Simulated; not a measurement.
# Quasiparticle gap of WTe2/WTe2 (bilayer of trigonal-prismatic sheets, stacked parallel)

Aim: the quasiparticle gap of WTe2/WTe2 (bilayer of trigonal-prismatic sheets, stacked parallel), starting from PBE.

Calculated with an electronic-structure code; PBE, then G0W0 on it, plane waves, PAW.

Report form: the programs' logs are mostly left out.

## (1) Starting point

The cell holds 6 atoms: 2 W and 4 Te. Its edges and angles: a = 3.550 Å, b = 3.550 Å, c = 48.300 Å, α = 90.0°, β = 90.0°, γ = 120.0°. Regions: layer 1 (WTe2), 3 atoms (1 W and 2 Te); layer 2 (WTe2), 3 atoms (1 W and 2 Te). Vacuum lies along c.

The start is a generated structure, not a measured one. In the band run's own cell and settings the largest force is 0.16 eV/Å. Spin-orbit coupling is left out unless a step names it. The Coulomb interaction is cut off across the vacuum.

## (2) Relaxation

The structure is relaxed first.

This step: DFT, PBE-D3(BJ), plane waves, PAW; PAW set soft_1.

File input.yaml:

```yaml
crystal:
  lattice:
    - [3.55, 0.0, 0.0]
    - [-1.775, 3.0743901834, 0.0]
    - [0.0, 0.0, 48.3]
  atoms:
    - { symbol: W, position: [0.3333333333, 0.6666666667, 0.4283643893] }
    - { symbol: Te, position: [0.6666666667, 0.3333333333, 0.4658385093] }
    - { symbol: Te, position: [0.6666666667, 0.3333333333, 0.3908902692] }
    - { symbol: W, position: [0.0, 0.0, 0.5716356107] }
    - { symbol: Te, position: [0.3333333333, 0.6666666667, 0.6091097308] }
    - { symbol: Te, position: [0.3333333333, 0.6666666667, 0.5341614907] }
  periodic: [true, true, false]
kpoints:
  mp_grid: { grid: [9, 9, 1] }
hamiltonian:
  xc: pbe
  dispersion: d3bj
  pseudopotentials: { kind: paw, paw: { folder: soft_1 } }
scf:
  occupations: { method: fermi_dirac, width: 0.02 }
relax:
  f_tol: 0.01
  max_steps: 100
  cell: {}
output:
  write_density: true
  write_potential: true
  elf: true
  volumetric_format: npy
```

Run with:

```bash
> dft run input.yaml --threads 8 --pin off --max-ram 17510MiB --backend cpu --events-out ev --progress --plain --runs-dir out
```

Elapsed: 46 s, on 8 threads of Intel Xeon at 2.80GHz (Skylake/Cascade Lake), shared host; peak memory 1.5 GiB.

Step by step:

| step | energy less that of the first step (eV) | largest force component (eV/Å) | volume (Å³) |
| --- | --- | --- | --- |
| 1 | 0.0000 | 0.0553 | 527.15 |
| 2 | 0.0153 | 0.2190 | 504.84 |
| 3 | -0.0080 | 0.3242 | 510.93 |
| 4 | -0.0210 | 0.0305 | 514.55 |
| 5 | -0.0213 | 0.0040 | 515.11 |
| 6* | -0.0204 | 0.0040 | 515.11 |

Relaxation steps marked * repeat the geometry before them on a plane-wave basis chosen anew for their cell, so energy and pressure can jump there. Relaxation step 2 was tried and not accepted.

Forces are held to the 6 operations that the run works with; a distortion that breaks them can't arise in this run.

| cell as run | before | after | change |
| --- | --- | --- | --- |
| a (Å) | 3.550 | 3.509 | -1.1 % |
| b (Å) | 3.550 | 3.509 | -1.1 % |

The atoms that moved most (Å, along periodic axes as changes of fractional coordinates times the final cell, across vacuum about the mean position):

| atom | dx | dy | dz | length |
| --- | --- | --- | --- | --- |
| Te2 | 0.000 | 0.000 | 0.027 | 0.027 |
| Te6 | 0.000 | 0.000 | -0.025 | 0.025 |
| W4 | 0.000 | 0.000 | -0.015 | 0.015 |
| W1 | 0.000 | 0.000 | 0.013 | 0.013 |

The relaxed structure:

```xyz
6
Lattice="3.5092 0.0000 0.0000 -1.7546 3.0391 0.0000 0.0000 0.0000 48.3000" Properties=species:S:1:pos:R:3
W     0.0000    2.0261   20.7029
Te    1.7546    1.0130   22.5265
Te    1.7546    1.0130   18.8810
W     0.0000    0.0000   27.5952
Te    0.0000    2.0261   29.4191
Te    0.0000    2.0261   25.7753
```

The program's warnings for this run: relaxed geometry near dispersion switch; xc potential rough in thin density.

## (3) Bands along the symmetry lines

Levels along a band path and on the mesh show where this functional puts the band edges.

This step: DFT, PBE, plane waves, PAW; PAW set soft_1.

The cell differs from the one that the last finished run ended in (c 48.300 → 44.300 Å).

File input.yaml:

```yaml
crystal:
  lattice:
    - [3.5092395537, 0.0, 0.0]
    - [-1.7546197768, 3.0390906015, 0.0]
    - [0.0, 0.0, 44.3]
  atoms:
    - { symbol: W, position: [0.3333333333, 0.6666666667, 0.4221862876] }
    - { symbol: Te, position: [0.6666666667, 0.3333333333, 0.4633510253] }
    - { symbol: Te, position: [0.6666666667, 0.3333333333, 0.3810605692] }
    - { symbol: W, position: [0.0, 0.0, 0.5777675803] }
    - { symbol: Te, position: [0.3333333333, 0.6666666667, 0.6189394308] }
    - { symbol: Te, position: [0.3333333333, 0.6666666667, 0.536686501] }
  periodic: [true, true, false]
kpoints:
  mp_grid: { grid: [6, 6, 1] }
  band_path:
    path:
      - [0, 0, 0]
      - [0.5, 0, 0]
      - [0.3333333333333, 0.3333333333333, 0]
      - [0, 0, 0]
    npoints: 10
hamiltonian:
  xc: pbe
  pseudopotentials: { kind: paw, paw: { folder: soft_1 } }
scf:
  occupations: { method: fermi_dirac, width: 0.02 }
  n_extra_bands: 6
output:
  eigenvalues: true
  forces: true
  stress: true
  write_density: true
  write_potential: true
  elf: true
  volumetric_format: npy
```

Elapsed: 9 s, on 8 threads; peak memory 1.6 GiB.

Numbers from this step:

* filled bands: 46
* gap: 1.044 eV
* valence top at: K
* conduction bottom at: k = (0.200, 0.200, 0.000)
* least direct gap: 1.106 eV
* cell height: 44.3 Å
* thickness between outer atoms: 10.54 Å
* ionisation potential (top face): 4.638 eV
* electron affinity (top face): 3.594 eV

Over mesh and path the gap is 1.044 eV, from k = (0.333, 0.333, 0.000) to k = (0.200, 0.200, 0.000). The least direct gap found is 1.106 eV, at k = (0.333, 0.333, 0.000). On the 6×6×1 mesh alone the same run gives 1.106 eV, so that mesh misses an edge of PBE: 1.106 − 1.044 = +0.062 eV.

The electronic bands at the labelled points (eV, zero at the top of the highest nominally filled band):

| point | band 43 | band 44 | band 45 | band 46 | band 47 | band 48 | band 49 | band 50 |
| --- | --- | --- | --- | --- | --- | --- | --- | --- |
| Γ | -0.86 | -0.86 | -0.84 | -0.01 | 3.01 | 3.01 | 3.16 | 3.16 |
| halfway | -1.20 | -1.11 | -1.06 | -0.88 | 1.40 | 1.76 | 2.11 | 2.32 |
| M | -1.15 | -1.02 | -0.62 | -0.42 | 1.76 | 1.83 | 1.95 | 2.15 |
| halfway | -2.07 | -1.83 | -0.43 | -0.29 | 1.59 | 1.66 | 2.21 | 2.32 |
| K | -2.12 | -1.98 | -0.10 | 0.00 | 1.11 | 1.18 | 1.81 | 1.93 |
| halfway | -1.29 | -1.03 | -0.68 | -0.64 | 1.14 | 1.44 | 1.92 | 1.96 |
| Γ | -0.86 | -0.86 | -0.84 | -0.01 | 3.01 | 3.01 | 3.16 | 3.16 |

ELF in the ca plane at fractional y = 0.667, with atoms of W and Te within 0.2 Å of it. It is the smooth field of the valence electrons, not physical close to the nuclei.

Ten even steps from '0' (0.00) to '9' (0.73), each cell a mean:
```
00000000000001369987677544577678841124555323
00000000000001479986677545676678951012343223
00000000000001257887776433477778731256677532
00000000000000023566764455347765312797657753
00000000000000000124544889734432105984224653
00000000000000000012336834843320017972002552
00000000000000000013335867843321016973003553
00000000000000001345653688535653113886445753
00000000000000136777775333367777521588777642
```
Columns run along c (16.0 Å, from fractional 0.22 to 0.58 of the cell), rows up along a (3.5 Å). Atoms in or near the plane, at fractional coordinates: W at (0.42, 0.33), Te at (0.54, 0.33).

Valence density in the ca plane at fractional y = 0.667, with atoms of W and Te within 0.2 Å of it. It is the smooth field of the valence electrons, not physical close to the nuclei.

Ten steps, logarithmic in the rise over the least value, from '0' (0 e/Å³) to '9' (16 e/Å³), each cell a mean:
```
00000000000000001122222111222222100001111222
00000000000000001123322111122332100001111223
00000000000000000122222222222222100011222222
00000000000000000112222344322211100123443222
00000000000000000011123677532110001236775321
00000000000000000001124777642110001247997321
00000000000000000001124777632110001247986321
00000000000000000011223566422111000134654321
00000000000000000112222232222221100112232222
```
Columns run along c (16.0 Å, from fractional 0.22 to 0.58 of the cell), rows up along a (3.5 Å). Atoms in or near the plane, at fractional coordinates: W at (0.42, 0.33), Te at (0.54, 0.33).

## (4) The quasiparticle correction

G0W0 replaces the xc potential by a self-energy built once from the orbitals of the start. Levels are corrected in the window of bands that the input names, at points of the mesh.

This step: G0W0 on PBE, plane waves, PAW; PAW set soft_1.

input.yaml, the sections that differ from step 3:

```yaml
kpoints:
  mp_grid: { grid: [6, 6, 1] }
scf:
  occupations: { method: fixed }
  convergence: { dr2_threshold: 1.0e-10 }
gw:
  n_empty_bands: 696
  ecut_chi: 75.0
  qp_bands: [v2, c2]
  qp_kpoints: band_edges
  screening: { model: contour_deformation }
# crystal, hamiltonian: as in step 3
# output: removed
```

Run time: 8.8 min. Hardware: 8 threads; peak memory 15 GiB.

Numbers from this step:

- bands summed: 742
- plane waves in the screening matrix: 753
- q-points in the mesh: 36
- G0W0 gap over the corrected points: 1.468 eV
- k of the valence top: 0.3333, 0.3333, 0
- k of the conduction bottom: 0.1667, 0.1667, 0
- starting gap on the mesh: 1.107 eV
- Z at the valence top: 0.7192
- Z at the conduction bottom: 0.7327
- least direct G0W0 gap over the corrected points: 1.553 eV

Over all 7 irreducible mesh points the G0W0 gap is 1.468 eV, from k = (0.333, 0.333, 0.000) to k = (0.167, 0.167, 0.000). The PBE gap of this run on the mesh is 1.107 eV. Other states bound it: the two that bound the G0W0 gap lie 1.138 eV apart in PBE, so state for state the correction is 1.468 − 1.138 = +0.330 eV, while gap against gap it is 1.468 − 1.107 = +0.361 eV.

Labels follow the order of the start: v1 is the top filled band, c1 the lowest empty one; levels that stay degenerate share a row, the window can cut a multiplet, doubted levels are not marked in this list, bands outside the window were not corrected, and the list may be a part of the corrected levels. The levels before and after the correction (eV, zero at the valence-band top of each column):

|  | conduction bottom | valence top |
| --- | --- | --- |
| Kohn-Sham | 1.11 | 0.00 |
| G0W0 | 1.47 | 0.00 |

|  | level | occupation | energy (eV) |
| --- | --- | --- | --- |
| Kohn-Sham | (0.167 0.167 0) v2 | 2 | -0.678 |
| Kohn-Sham | (0.167 0.167 0) v1 | 2 | -0.639 |
| Kohn-Sham | (0.167 0.167 0) c1 | 0 | 1.138 |
| Kohn-Sham | (0.167 0.167 0) c2 | 0 | 1.442 |
| Kohn-Sham | (0.333 0.333 0) v2 | 2 | -0.104 |
| Kohn-Sham | (0.333 0.333 0) v1 | 2 | 0.000 |
| Kohn-Sham | (0.333 0.333 0) c1 | 0 | 1.107 |
| Kohn-Sham | (0.333 0.333 0) c2 | 0 | 1.177 |
| G0W0 | (0.167 0.167 0) v2 | 2 | -0.703 |
| G0W0 | (0.167 0.167 0) v1 | 2 | -0.655 |
| G0W0 | (0.167 0.167 0) c1 | 0 | 1.468 |
| G0W0 | (0.167 0.167 0) c2 | 0 | 1.814 |
| G0W0 | (0.333 0.333 0) v2 | 2 | -0.117 |
| G0W0 | (0.333 0.333 0) v1 | 2 | 0.000 |
| G0W0 | (0.333 0.333 0) c1 | 0 | 1.553 |
| G0W0 | (0.333 0.333 0) c2 | 0 | 1.624 |

The parts of the quasiparticle energy for the two states that bound the G0W0 gap, in eV on the run's own scale (QP = start + Σx + Σc − Vxc, with Σc at the quasiparticle energy):

| edge | k | band | start | Σx | Σc | Vxc | Z | QP |
| --- | --- | --- | --- | --- | --- | --- | --- | --- |
| valence top | (0.333, 0.333, 0.000) | 46 | −4.597 | −17.622 | 0.287 | −17.259 | 0.719 | −4.672 |
| conduction bottom | (0.167, 0.167, 0.000) | 47 | −3.459 | −12.784 | −3.343 | −16.381 | 0.733 | −3.204 |

## (5) Spin-orbit coupling

This run has two-component orbitals with spin-orbit coupling.

This step: DFT, PBE with spin-orbit coupling, plane waves, PAW; PAW set soft_1.

input.yaml, as its differences from that of step 4:

```diff
@@ -15,13 +15,25 @@
   mp_grid: { grid: [6, 6, 1] }
+  band_path:
+    path:
+      - [0.0, 0.0, 0.0]
+      - [0.5, 0.0, 0.0]
+      - [0.3333333333, 0.3333333333, 0.0]
+      - [0.2, 0.2, 0.0]
+    npoints: 1
 hamiltonian:
   xc: pbe
-  pseudopotentials: { kind: paw, paw: { folder: soft_1 } }
+  pseudopotentials: { kind: paw_fr, paw: { folder: soft_1 } }
 scf:
-  occupations: { method: fixed }
-  convergence: { dr2_threshold: 1.0e-10 }
-gw:
-  n_empty_bands: 696
-  ecut_chi: 75.0
-  qp_bands: [v2, c2]
-  qp_kpoints: band_edges
-  screening: { model: contour_deformation }
+  occupations: { method: fermi_dirac, width: 0.02 }
+  n_extra_bands: 12
+magnetization:
+  noncollinear: true
+  spin_orbit: true
+output:
+  eigenvalues: true
+  forces: true
+  stress: true
+  write_density: true
+  write_potential: true
+  elf: true
+  volumetric_format: npy
```

The job ended after 31 s (8 threads; peak memory 4.7 GiB; 3.7 min of CPU time).

This step gave:

```yaml
gap: 0.6969 eV
valence_top_at: K
conduction_bottom_at: k = (0.200, 0.200, 0.000)
least_direct_gap: 0.7767 eV
cell_height: 44.3 Å
thickness_between_outer_atoms: 10.54 Å
ionisation_potential_top_face: 4.360 eV
electron_affinity_top_face: 3.663 eV
```

Over mesh and listed points the gap is 0.697 eV, from k = (0.333, 0.333, 0.000) to k = (0.200, 0.200, 0.000). The least direct gap found is 0.777 eV, at k = (0.333, 0.333, 0.000). On the 6×6×1 mesh alone the same run gives 0.777 eV, so that mesh misses an edge of PBE+SOC: 0.777 − 0.697 = +0.080 eV. PBE+SOC against PBE: 0.697 − 1.044 = −0.347 eV, with the same mesh, set of files (read in its fully relativistic form for the spin-orbit run) and cutoff, and both edges at the same k points. The spin-orbit run sees mesh and listed points alone, so its gap is an upper bound: the coupling can move an edge off these points, the more so as this crystal has no centre of inversion, and the change over the zone, its sign included where it is small, is not known. The program's warnings for this run: xc potential rough in thin density.

## (6) The runs together

Each gap is the least one over the points named; times are wall times on shared hosts, not benchmarks. A G0W0 time includes the run's own self-consistent start. Runs with listed points see these and the mesh alone, so an edge that moves elsewhere is missed. Rows marked * are further runs, not shown as steps, whose inputs differ from the G0W0 step on the same start in the columns given; solver thresholds can differ too.

| level | mesh | files, cutoff | bands summed, screening | points | gap (eV) | valence top | conduction bottom | least direct gap (eV) | time |
| --- | --- | --- | --- | --- | --- | --- | --- | --- | --- |
| PBE | 6×6×1 | soft_1 PAW, 420 eV | - | mesh and path | 1.044 | (0.333, 0.333, 0.000) | (0.200, 0.200, 0.000) | 1.106 | 9 s |
| PBE+SOC | 6×6×1 | soft_1 PAW, 420 eV | - | mesh and listed points | 0.697 | (0.333, 0.333, 0.000) | (0.200, 0.200, 0.000) | 0.777 | 31 s |
| G0W0@PBE* | 6×6×1 | soft_1 PAW, 420 eV | 327, 41 eV | all 7 irreducible mesh points | 1.417 | Γ | (0.167, 0.167, 0.000) | 1.567 | 91 s |
| G0W0@PBE | 6×6×1 | soft_1 PAW, 420 eV | 742, 75 eV | all 7 irreducible mesh points | 1.468 | (0.333, 0.333, 0.000) | (0.167, 0.167, 0.000) | 1.553 | 8.8 min |

## (7) Summary of results

```
PBE gap over mesh and path                      : 1.044 eV, from k = (0.333, 0.333, 0.000) to k = (0.200, 0.200, 0.000)
G0W0@PBE gap over all 7 irreducible mesh points : 1.468 eV, from k = (0.333, 0.333, 0.000) to k = (0.167, 0.167, 0.000)
PBE+SOC gap over mesh and listed points         : 0.697 eV
GW settings                                     : 6×6×1 mesh, 696 empty bands, screening to 75 eV, PAW set soft_1 files
known limits                                    : finite bands, screening cutoff and k mesh; no spin-orbit coupling in G0W0
```

In words: Over all 7 irreducible mesh points the G0W0 gap is 1.468 eV, from k = (0.333, 0.333, 0.000) to k = (0.167, 0.167, 0.000). The PBE gap of this run on the mesh is 1.107 eV. Other states bound it: the two that bound the G0W0 gap lie 1.138 eV apart in PBE, so state for state the correction is 1.468 − 1.138 = +0.330 eV, while gap against gap it is 1.468 − 1.107 = +0.361 eV. The valence state moves by −4.672 − (−4.597) = −0.075 eV and the conduction state by −3.204 − (−3.459) = +0.255 eV, on the run's own scale; how far single levels stand from their limit in bands is not shown. Over mesh and path, PBE puts the conduction bottom at k = (0.200, 0.200, 0.000), where no G0W0 correction was computed. The G0W0 gap over the whole zone is therefore not known from this run; at its settings it can only be equal to or under the 1.468 eV found, and no correction is carried over from another point. For the start itself the gap is 1.044 eV over mesh and path and 1.107 eV on the mesh of the G0W0 run. From 327 bands and 41 eV to 742 bands and 75 eV the gap moves by 1.468 − 1.417 = +0.051 eV; bands and screening cutoff rise together, so their parts are not told apart. The states that bound the gap change along the series, so no limit is drawn and it is not known. PBE+SOC against PBE: 0.697 − 1.044 = −0.347 eV, with the same mesh, set of files (read in its fully relativistic form for the spin-orbit run) and cutoff, and both edges at the same k points. The spin-orbit run sees mesh and listed points alone, so its gap is an upper bound: the coupling can move an edge off these points, the more so as this crystal has no centre of inversion, and the change over the zone, its sign included where it is small, is not known. What spin-orbit coupling does to the G0W0 levels was not computed, so no sum with the G0W0 gap is formed. The G0W0 runs are scalar-relativistic. No pair of G0W0 runs that differ in the mesh alone is shown (6×6×1 is a supercell whose nearest images lie 21 Å apart), so the error from the mesh is not known here. G0W0 is shown with one set of atomic data (soft_1 PAW), so the error from the files is not known here.

[Paths, hosts, dates, memory and timing lines, banners, echoed tables and standing remarks are left out of the program output.]

[Logs are printed without paths, hosts, clocks, repeated set-up lines and the standing remarks that a program may print on its own settings, such as how far it seeks lower states.]

[Runs of the session that timed out or met a known fault of the program may be left out.]

[Cells called generated may have been cut or substituted from an entry of the Crystallography Open Database or the Materials Project.]

[Hosts, paths, dates, database ids (printed as entryN), source tags and the programs' standing remarks are cut or masked in the printed files.]
